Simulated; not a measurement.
# SnSeS (1T monolayer): band edges against the vacuum level

Wanted: ionisation potential and electron affinity of SnSeS (1T monolayer) from density functionals and G0W0.

Calculated with an electronic-structure code; density functionals and G0W0, plane waves, PAW, Coulomb interaction cut off across the vacuum.

## 1. The starting structure

The cell holds 3 atoms: 1 Sn, 1 S and 1 Se. Cell: a = 3.697 Å, b = 3.697 Å, c = 29.300 Å, α = 90.0°, β = 90.0°, γ = 120.0°. Vacuum lies along c.

The structure was relaxed with PBEsol-D3(BJ). The runs that relaxed it are not among those shown. The Coulomb interaction is cut off across the vacuum.

## 2. PBEsol, 6×6×1 mesh

Levels along a band path, at the cheap level, show where the edges lie and whether the meshes to come will hold them.

This step: DFT, PBEsol, plane waves, PAW; PAW set soft_1.

Contents of input.yaml:

```yaml
crystal:
  lattice:
    - [3.6969576326, 0.0, 0.0]
    - [-1.8484788163, 3.2016592265, 0.0]
    - [0.0, 0.0, 29.3]
  atoms:
    - { symbol: Sn, position: [0.0, 0.0, 0.5026077827] }
    - { symbol: S, position: [0.3333333333, 0.6666666667, 0.5523910675] }
    - { symbol: Se, position: [0.6666666667, 0.3333333333, 0.4476089325] }
  periodic: [true, true, false]
kpoints:
  mp_grid: { grid: [6, 6, 1] }
  band_path:
    path:
      - [0, 0, 0]
      - [0.5, 0, 0]
      - [0.3333333333333, 0.3333333333333, 0]
      - [0, 0, 0]
    npoints: 10
hamiltonian:
  xc: pbesol
  pseudopotentials: { kind: paw, paw: { folder: soft_1 }, xc_functional: pbe }
scf:
  occupations: { method: fermi_dirac, width: 0.02 }
  n_extra_bands: 5
output:
  eigenvalues: true
  write_density: true
  write_potential: true
  elf: true
  volumetric_format: npy
```

On the command line:

```sh
> dft run input.yaml --threads 4 --pin off --max-ram 17510MiB --backend cpu --events-out ev --progress --plain --runs-dir out
```

Numbers of over 12 decimals in the logs are rounded to 6 here.

Log:

```text
scf.n_extra_bands = 5 over 18 filled bands (N_el = 36.0): the run solves 23 bands
Engine: dft, aarch64-unknown-linux-gnu
Pseudopotentials: kind: paw
Pseudopotential: Sn, paw, valence charge 14, recommended cutoff 420 eV (normal), soft_1/Sn.paw
Pseudopotential: S, paw, valence charge 6, recommended cutoff 420 eV (normal), soft_1/S.paw
Pseudopotential: Se, paw, valence charge 16, recommended cutoff 420 eV (normal), soft_1/Se.paw
Functional definition: PBEsol
  exchange = pbesol_x
  correlation = pbesol_c
Crystal: 3 atoms, lattice volume = 346.806 Å³
Basis set: ecut = 420 eV, 6829 PW (Γ)
Bands: 23, of which v1, the nominal top of the filled ones, is band 18 counted from 1 (17 counted from 0)
Symmetry: 6 space group operations
Space group: P3m1 (ITA 156), of the structure as read, at distance tolerance 7.0e-5 Å
k-points: 7 of 36 (time reversal used)
Non-local potential: Sn, projectors of the file, l = 0: 2, l = 1: 2, l = 2: 2, l = 3: 1
Non-local potential: S, projectors of the file, l = 0: 2, l = 1: 2, l = 2: 1
Non-local potential: Se, projectors of the file, l = 0: 2, l = 1: 2, l = 2: 3, l = 3: 1
PAW form: soft (Blöchl's): semilocal exchange-correlation on the pseudo side does not see the compensation charge
PAW frozen core: Sn, regenerated for the run's functional, and the local potential with it (the file was generated under x = pbe(κ = 0.804, μ = 0.219515), c = pbe(β = 0.066725))
PAW frozen core: S, regenerated for the run's functional, and the local potential with it (the file was generated under x = pbe(κ = 0.804, μ = 0.219515), c = pbe(β = 0.066725))
PAW frozen core: Se, regenerated for the run's functional, and the local potential with it (the file was generated under x = pbe(κ = 0.804, μ = 0.219515), c = pbe(β = 0.066725))
PAW one-centre angular grid: Sn, 590 points (default); XC on 64 Gauss nodes
PAW one-centre angular grid: S, 110 points (default); XC on 64 Gauss nodes
PAW one-centre angular grid: Se, 590 points (default); XC on 64 Gauss nodes
Initial density: superposition of atomic densities (neutral atoms: chi_scale 0, normalization atom)
Initial wavefunctions: pseudopotential atomic-orbital guess
Functional: x = pbesol(κ = 0.804, μ = 0.123457), c = pbesol(β = 0.046)
SCF iter   1: F=—  HF=-12260.394043 eV  |F-HF|=—  |Δ(HF+E_count)|=         —  Δρ=1.57e-2  dr2=1.29e0  ethr=3.10e-3  ⟨swp⟩=17.4  Hψ=1447  notcnv=0
preconditioner: auto → none  [insulator: Δε(μ)=1.172 eV  Ē_g=15.852 eV  σ=0.020 eV  W_gap=1.00  n_scr=16 (ndim 8)  ℏωp=10.2 eV  f_vac=0.762  D(μ)=0.00/eV (n_scr^D=0)  ε∞_Penn≈1.4]
SCF iter   2: F=—  HF=-12260.118370 eV  |F-HF|=—  |Δ(HF+E_count)|=   2.76e-1  Δρ=8.18e-3  dr2=7.13e-1  ethr=3.10e-3  ⟨swp⟩=5.0  Hψ=431  notcnv=0  defer=7
SCF iter   3: F=—  HF=-12260.197579 eV  |F-HF|=—  |Δ(HF+E_count)|=   7.92e-2  Δρ=7.12e-3  dr2=1.74e0  ethr=1.98e-3  ⟨swp⟩=5.3  Hψ=317  notcnv=0  defer=7  recentre
SCF iter   4: F=—  HF=-12260.029788 eV  |F-HF|=—  |Δ(HF+E_count)|=   1.68e-1  Δρ=4.21e-3  dr2=1.88e-1  ethr=1.98e-3  ⟨swp⟩=4.4  Hψ=294  notcnv=0  defer=6
SCF iter   5: F=—  HF=-12260.008773 eV  |F-HF|=—  |Δ(HF+E_count)|=   2.10e-2  Δρ=1.78e-3  dr2=7.60e-3  ethr=5.23e-4  ⟨swp⟩=3.3  Hψ=261  notcnv=0  defer=6
SCF iter   6: F=—  HF=-12260.008027 eV  |F-HF|=—  |Δ(HF+E_count)|=   7.47e-4  Δρ=2.31e-4  dr2=2.30e-4  ethr=2.11e-5  ⟨swp⟩=3.4  Hψ=328  notcnv=0  defer=6
SCF iter   7: F=—  HF=-12260.008016 eV  |F-HF|=—  |Δ(HF+E_count)|=   1.07e-5  Δρ=8.22e-5  dr2=1.06e-5  ethr=6.40e-7  ⟨swp⟩=3.0  Hψ=288  notcnv=0  defer=6
SCF iter   8: F=—  HF=-12260.008006 eV  |F-HF|=—  |Δ(HF+E_count)|=   1.02e-5  Δρ=1.99e-5  dr2=2.45e-6  ethr=2.95e-8  ⟨swp⟩=3.1  Hψ=338  notcnv=0  defer=6
SCF iter   9: F=-12260.008005 eV  HF=-12260.008005 eV  |F-HF|=5.26e-9  |Δ(HF+E_count)|=   4.61e-7  Δρ=4.95e-6  dr2=5.33e-8  ethr=2.78e-10  ⟨swp⟩=13.4  Hψ=950  notcnv=0
SCF 1 converged in 9 iterations: F = -12260.008005 eV  dr2 = 5.33e-8
[...]
NSCF: frozen V_eff on 31 k-points
WARN: The output density's exchange-correlation potential varies sharply where the density is thin. Do not read a vacuum level from v_tot or v_xc, or from such a field of the output density. On a cell that repeats whose density bears no net charge and no dipole along the vacuum's axis use v_es (v_loc + v_h of the components); under efield.dipole_correction with no amplitude use v_es + v_field, which holds any externa [...]
SCF converged after 9 iterations
Free energy (F): -12260.008005 eV
Harris-Foulkes:  -12260.008005 eV  (|F-HF|=5.26e-9)
Internal energy: -12260.008005 eV  (E = F + TS)
E sigma→0 (E₀):  -12260.008005 eV
Fermi energy:    -5.645590 eV
--- Per-component energies (eV) ---
  E_band       = -980.390079
  E_kinetic    = 385.380316
  E_local      = -62340.086185  (includes V_loc(G=0)·N_el)
  E_nonlocal   = -170.927181
  E_hartree    = 30961.744364
  E_xc         = -296.535642
  E_vxc        = -252.460643  (∫ρ·V_xc dr)
  E_paw        = -6976.797232  (= ΣΔE_a)
  E_vpaw       = -525.779657  (= ΣTr[D̂ρ^β])
  E_aug_tail   = -0.000085  (compensation charges beyond the density's cutoff)
  E_ewald      = 26175.858400
  E_core_change = 1.355241  (= ΣΔE_core)
  E_smearing   = -0.000000  (= −TS)
  E_closure    = 0.000000  (closes the sum)
  Σ components = -12260.008005   (vs F -12260.008005, Δ=0.00e0)
--- Band table (eV; the first three rows and the last of 7) ---
  k-point 0: bands = [... 14 lower, -7.0471, -7.0471, -6.0781, -6.0781, -4.2634, -2.8130, -1.2580, -1.2580, ... 1 higher]
  k-point 1: bands = [... 14 lower, -7.5830, -7.4886, -7.2648, -6.1713, -3.6609, -2.0459, -0.9645 (-0.9646°), -0.6677, ... 1 higher]
  k-point 2: bands = [... 14 lower, -8.6083, -8.3515, -7.0431, -6.4390, -4.6533, -1.8075, -0.6120, -0.1124, ... 1 higher]
  k-point 6: bands = [... 14 lower, -9.9828, -9.7087, -7.2467, -7.0839, -4.0979, -0.7551, -0.6508, 0.7298, ... 1 higher]
  ° read free of the cell's end (the report's vacuum.weakly_bound_levels)
```

The job ended after 5.7 s (4 threads of Arm Neoverse V1, shared host; peak memory 0.57 GiB).

In the SCF lines HF is the Harris–Foulkes energy and dr2 the Hartree energy of the density residual, in eV; the loop may stop once dr2 is under the threshold and the program's other checks hold. Hψ counts applications of the Hamiltonian.

Numbers from this step:

* filled bands: 18
* gap: 0.8725 eV
* valence top at: Γ
* conduction bottom at: M
* least direct gap: 1.368 eV
* cell height: 29.30 Å
* thickness between outer atoms: 3.070 Å
* ionisation potential (top face): 6.234 eV
* electron affinity (top face): 5.361 eV

The gap is indirect, with the least direct gap 0.50 eV higher.

The planar mean of the electrostatic potential energy by height above the sheet's middle:

```csv
height above the sheet's middle (Å),planar mean of the electrostatic potential energy (eV)
-8.0,-0.156
-7.5,-0.156
-7.0,-0.156
-6.5,-0.156
-6.0,-0.156
-5.5,-0.156
-5.0,-0.157
-4.5,-0.162
-4.0,-0.183
-3.5,-0.275
-3.0,-0.708
-2.5,-2.68
-2.0,-6.77
-1.5,-7.28
-1.0,-9.46
-0.5,-11.8
0.0,-11.2
0.5,-12.1
1.0,-11.6
1.5,-11.4
2.0,-7.76
2.5,-1.77
3.0,-0.251
3.5,0.0725
4.0,0.138
4.5,0.152
5.0,0.155
5.5,0.156
6.0,0.156
6.5,0.156
7.0,0.156
7.5,0.156
8.0,0.156
```

## 3. HSE06, 6×6×1 mesh

HSE06 mixes in a quarter of exact exchange at short range. Exchange couples all pairs of k points, which makes a full band path dear, so levels are read on the mesh and at chosen points.

This step: DFT, HSE06, plane waves, PAW; PAW set soft_1.

Contents of input.yaml:

```yaml
crystal:
  lattice:
    - [3.6969576326, 0.0, 0.0]
    - [-1.8484788163, 3.2016592265, 0.0]
    - [0.0, 0.0, 29.3]
  atoms:
    - { symbol: Sn, position: [0.0, 0.0, 0.5026077827] }
    - { symbol: S, position: [0.3333333333, 0.6666666667, 0.5523910675] }
    - { symbol: Se, position: [0.6666666667, 0.3333333333, 0.4476089325] }
  periodic: [true, true, false]
kpoints:
  mp_grid: { grid: [6, 6, 1] }
  band_path:
    path: [[0.0, 0.0, 0.0], [0.5, 0.0, 0.0], [0.3333333333, 0.3333333333, 0.0]]
    npoints: 1
hamiltonian:
  xc: hse06
  pseudopotentials: { kind: paw, paw: { folder: soft_1 } }
scf:
  occupations: { method: fixed }
  n_extra_bands: 5
output:
  eigenvalues: true
```

Log:

```text
[...]
davidson cushion auto → on  (no smearing: the cushion is to keep the highest requested band from converging to the state above it; pin scf.eigensolver.cushion to override)
Crystal: 3 atoms, lattice volume = 346.806 Å³
Basis set: ecut = 420 eV, 6829 PW (Γ)
Bands: 23, of which v1, the nominal top of the filled ones, is band 18 counted from 1 (17 counted from 0)
[... 1 set-up line left out ...]
[...]
k-points: 7 of 36 (time reversal used)
[...]
iter 1 solved again at ethr=4.18e-3 eV; its pass at ethr=1.00e-1 eV (dr2=1.51e0 eV) is discarded
[...]
SCF iter   7: F=-12396.423425 eV  HF=-12396.423432 eV  |F-HF|=7.09e-6  |Δ(HF+E_count)|=   7.26e-5  Δρ=1.05e-4  dr2=3.05e-5  ethr=5.55e-7  ⟨swp⟩=4.9  Hψ=539  notcnv=0
SCF 1 stopped early in 7 iterations: F = -12396.423425 eV  dr2 = 3.05e-5
[...]
NSCF: frozen V_eff on 3 k-points
hybrid SCF converged: 2 outer / 8 inner (+7 warm-up), last move |dexx| = 8.11e-7 eV, tail = 1.22e-7 eV
Stability not checked: this state was not tested for a lower state beside it, because the functional holds exact exchange (a hybrid, or Hartree-Fock), whose exchange loop this test does not read (fock_operator; see scf.lower_state_search)
Free energy (F): -12402.623615 eV
Frozen-core exchange: fock
[...]
Internal energy: -12402.623615 eV  (E = F + TS)
E sigma→0 (E₀):  -12402.623615 eV
Fermi energy:    -6.612447 eV
[...]
--- Band table (eV; the first three rows and the last of 7) ---
  k-point 0: bands = [... 14 lower, -7.7053, -7.7053, -6.6124, -6.6124, -3.9111, -2.3716, -0.7534, -0.7534, ... 1 higher]
  k-point 1: bands = [... 14 lower, -8.2747, -8.1454, -7.9158, -6.7153, -3.3021, -1.6146, -0.5187, -0.1121, ... 1 higher]
  k-point 2: bands = [... 14 lower, -9.3826, -9.1036, -7.7143, -7.0095, -4.3643, -1.3520, -0.1990, 0.4864, ... 1 higher]
  k-point 6: bands = [... 14 lower, -10.8738, -10.5569, -7.9293, -7.7144, -3.7694, -0.2754, -0.1333, 1.3828, ... 1 higher]
  the weakly bound empty levels are not read free of the cell's end (exact_exchange)
```

The job ended after 86 s (4 threads; peak memory 4.9 GiB; 5.1 min of CPU time).

This step gave:

```
gap                             : 1.649 eV
valence top at                  : Γ
conduction bottom at            : M
least direct gap                : 2.195 eV
cell height                     : 29.30 Å
thickness between outer atoms   : 3.070 Å
ionisation potential (top face) : 6.776 eV
electron affinity (top face)    : 5.128 eV
exact-exchange fraction         : 0.25
```

The gap stands +0.78 eV against PBEsol.

## 4. G0W0@PBEsol, 224 bands, 6×6×1 mesh

G0W0 replaces the xc potential by the self-energy, built once from these orbitals. Only a window of levels is corrected, while the sums run over the empty bands that the input names. This step takes PAW set soft_1 files.

This step: G0W0 on PBEsol, plane waves, PAW; PAW set soft_1.

Contents of input.yaml:

```yaml
crystal:
  lattice:
    - [3.6969576326, 0.0, 0.0]
    - [-1.8484788163, 3.2016592265, 0.0]
    - [0.0, 0.0, 29.3]
  atoms:
    - { symbol: Sn, position: [0.0, 0.0, 0.5026077827] }
    - { symbol: S, position: [0.3333333333, 0.6666666667, 0.5523910675] }
    - { symbol: Se, position: [0.6666666667, 0.3333333333, 0.4476089325] }
  periodic: [true, true, false]
kpoints:
  mp_grid: { grid: [6, 6, 1] }
hamiltonian:
  xc: pbesol
  pseudopotentials: { kind: paw, paw: { folder: soft_1 }, xc_functional: pbe }
scf:
  occupations: { method: fixed }
gw:
  n_empty_bands: 206
  ecut_chi: 41
  qp_bands: [v2, c2]
  qp_kpoints: band_edges
  screening: { model: contour_deformation }
```

Log:

```text
[...]
Crystal: 3 atoms, lattice volume = 346.806 Å³
Basis set: ecut = 420 eV, 6829 PW (Γ)
Bands: 22, of which v1, the nominal top of the filled ones, is band 18 counted from 1 (17 counted from 0)
[... 1 set-up line left out ...]
[...]
k-points: 7 of 36 (time reversal used)
[...]
1    20     -2.0458    -7.8836    -3.5391   -12.3087  0.7710    -1.1344    -1.1597  root
[...]
6    17     -7.2465   -17.3655     2.5034   -14.5317  0.7022    -7.5834    -7.5769  root
     6    18     -7.0837   -17.2334     2.2415   -14.6667  0.7149    -7.4132    -7.4089  root
     6    19     -4.0977   -11.0313    -2.9335   -14.9761  0.7429    -3.0430    -3.0864  root
     6    20     -0.7550    -7.8769    -3.8060   -12.5892  0.7555     0.1882     0.1513  root
[key lines of the parts left out:]
SCF converged after 9 iterations
Free energy (F): -12260.008005 eV
Fermi energy:    -6.077832 eV
```

Wall time 81 s (4 threads); peak memory 2 GiB.

This step gave:

| Quantity | Value |
| --- | --- |
| bands summed | 224 |
| plane waves in the screening matrix | 181 |
| G0W0 gap on the mesh | 1.959 eV |
| k of the valence top | 0, 0, 0 |
| k of the conduction bottom | 0, -0.5, 0 |
| starting gap on the mesh | 0.8724 eV |
| least direct G0W0 gap on the computed points | 2.518 eV |

The gap on the mesh goes from 0.87 eV to 1.96 eV, a correction of +1.09 eV. Between the two edge states, bare exchange in place of the xc potential would open the gap by 5.48 eV, and correlation takes back 4.40 eV.

## 5. G0W0@PBEsol, 529 bands, 6×6×1 mesh

Bands and screening cutoff are moved together, since each hides the error of the other.

input.yaml, as its differences from that of step 4:

```diff
@@ -17,5 +17,6 @@
   occupations: { method: fixed }
+  convergence: { dr2_threshold: 1.0e-10 }
 gw:
-  n_empty_bands: 206
-  ecut_chi: 41
+  n_empty_bands: 511
+  ecut_chi: 75.0
   qp_bands: [v2, c2]
```

Log:

```text
[...]
Crystal: 3 atoms, lattice volume = 346.806 Å³
Basis set: ecut = 420 eV, 6829 PW (Γ)
Bands: 22, of which v1, the nominal top of the filled ones, is band 18 counted from 1 (17 counted from 0)
[... 1 set-up line left out ...]
[...]
k-points: 7 of 36 (time reversal used)
[...]
1    20     -2.0458    -7.8837    -3.7617   -12.3088  0.7698    -1.3697    -1.3823  root
[...]
6    17     -7.2466   -17.3655     2.2604   -14.5318  0.6965    -7.8336    -7.8199  root
     6    18     -7.0838   -17.2334     1.9904   -14.6667  0.7098    -7.6737    -7.6601  root
     6    19     -4.0978   -11.0314    -3.2207   -14.9762  0.7381    -3.3548    -3.3737  root
     6    20     -0.7550    -7.8769    -4.0416   -12.5893  0.7517    -0.0657    -0.0843  root
[key lines of the parts left out:]
SCF converged after 12 iterations
Free energy (F): -12260.008005 eV
Fermi energy:    -6.077987 eV
```

Wall time 7.9 min (4 threads); peak memory 5.5 GiB; 30 min of CPU time.

This step gave:

- bands summed: 529
- plane waves in the screening matrix: 539
- G0W0 gap on the mesh: 1.995 eV
- k of the valence top: 0, 0, 0
- k of the conduction bottom: 0, -0.5, 0
- starting gap on the mesh: 0.8725 eV
- least direct G0W0 gap on the computed points: 2.523 eV

Against the run with 6×6×1 mesh, 206 empty bands, screening to 41 eV, PAW set soft_1 files, the gap moves by +0.04 eV.

## 6. Edges on one scale

Energies in eV below the vacuum level of the top face. Times are wall times on 4 threads of Arm Neoverse V1, shared host, good to a factor of about two.

```csv
level,mesh,ionisation potential,electron affinity,difference,time
PBEsol,6×6×1,6.23,5.36,0.87,5.7 s
HSE06,6×6×1,6.78,5.13,1.65,86 s
"G0W0@PBEsol, 224 bands",6×6×1,6.40,4.44,1.96,81 s
"G0W0@PBEsol, 529 bands",6×6×1,6.71,4.71,2.00,7.9 min
```

## 7. Summary of results

```yaml
pbesol: IP 6.23 eV, EA 5.36 eV
hse06: IP 6.78 eV, EA 5.13 eV
g0w0_pbesol_529_bands_short_of_the_band_limit: IP 6.71 eV, EA 4.71 eV
estimated_g0w0_limit: IP 6.93 eV, EA 4.91 eV
known_limits: not at the basis limit; coarse mesh for a sheet; no spin-orbit coupling
```

In words: From 224 to 529 bands the ionisation potential grows by +0.31 eV while the gap changes by +0.04 eV. A line in one over the bands estimates limits of 6.93 eV and 4.91 eV. Against PBEsol, G0W0 at that limit moves the valence edge by −0.70 eV and the conduction edge by +0.45 eV. The sheet has a dipole: the vacuum levels of its two faces differ (by 0.31 eV in one of the runs), so the bottom face's values shift. Absolute G0W0 levels, the valence edge above all, usually converge more slowly with bands than the gap, and all values hold for this one mesh. The mesh in the plane is coarse for a sheet; gap and any exciton binding can still move on denser ones. The many-body steps are scalar-relativistic: spin-orbit coupling is not in them.

[Paths, hosts, dates, memory and timing lines, banners, echoed tables and standing remarks are left out of the program output.]

[Logs are printed without paths, hosts, clocks, repeated set-up lines and the standing remarks that a program may print on its own settings, such as how far it seeks lower states.]

[Runs of the session that timed out or met a known fault of the program may be left out.]

[Cells called generated may have been cut or substituted from an entry of the Crystallography Open Database or the Materials Project.]

[Hosts, paths, dates, database ids (printed as entryN), source tags and the programs' standing remarks are cut or masked in the printed files.]
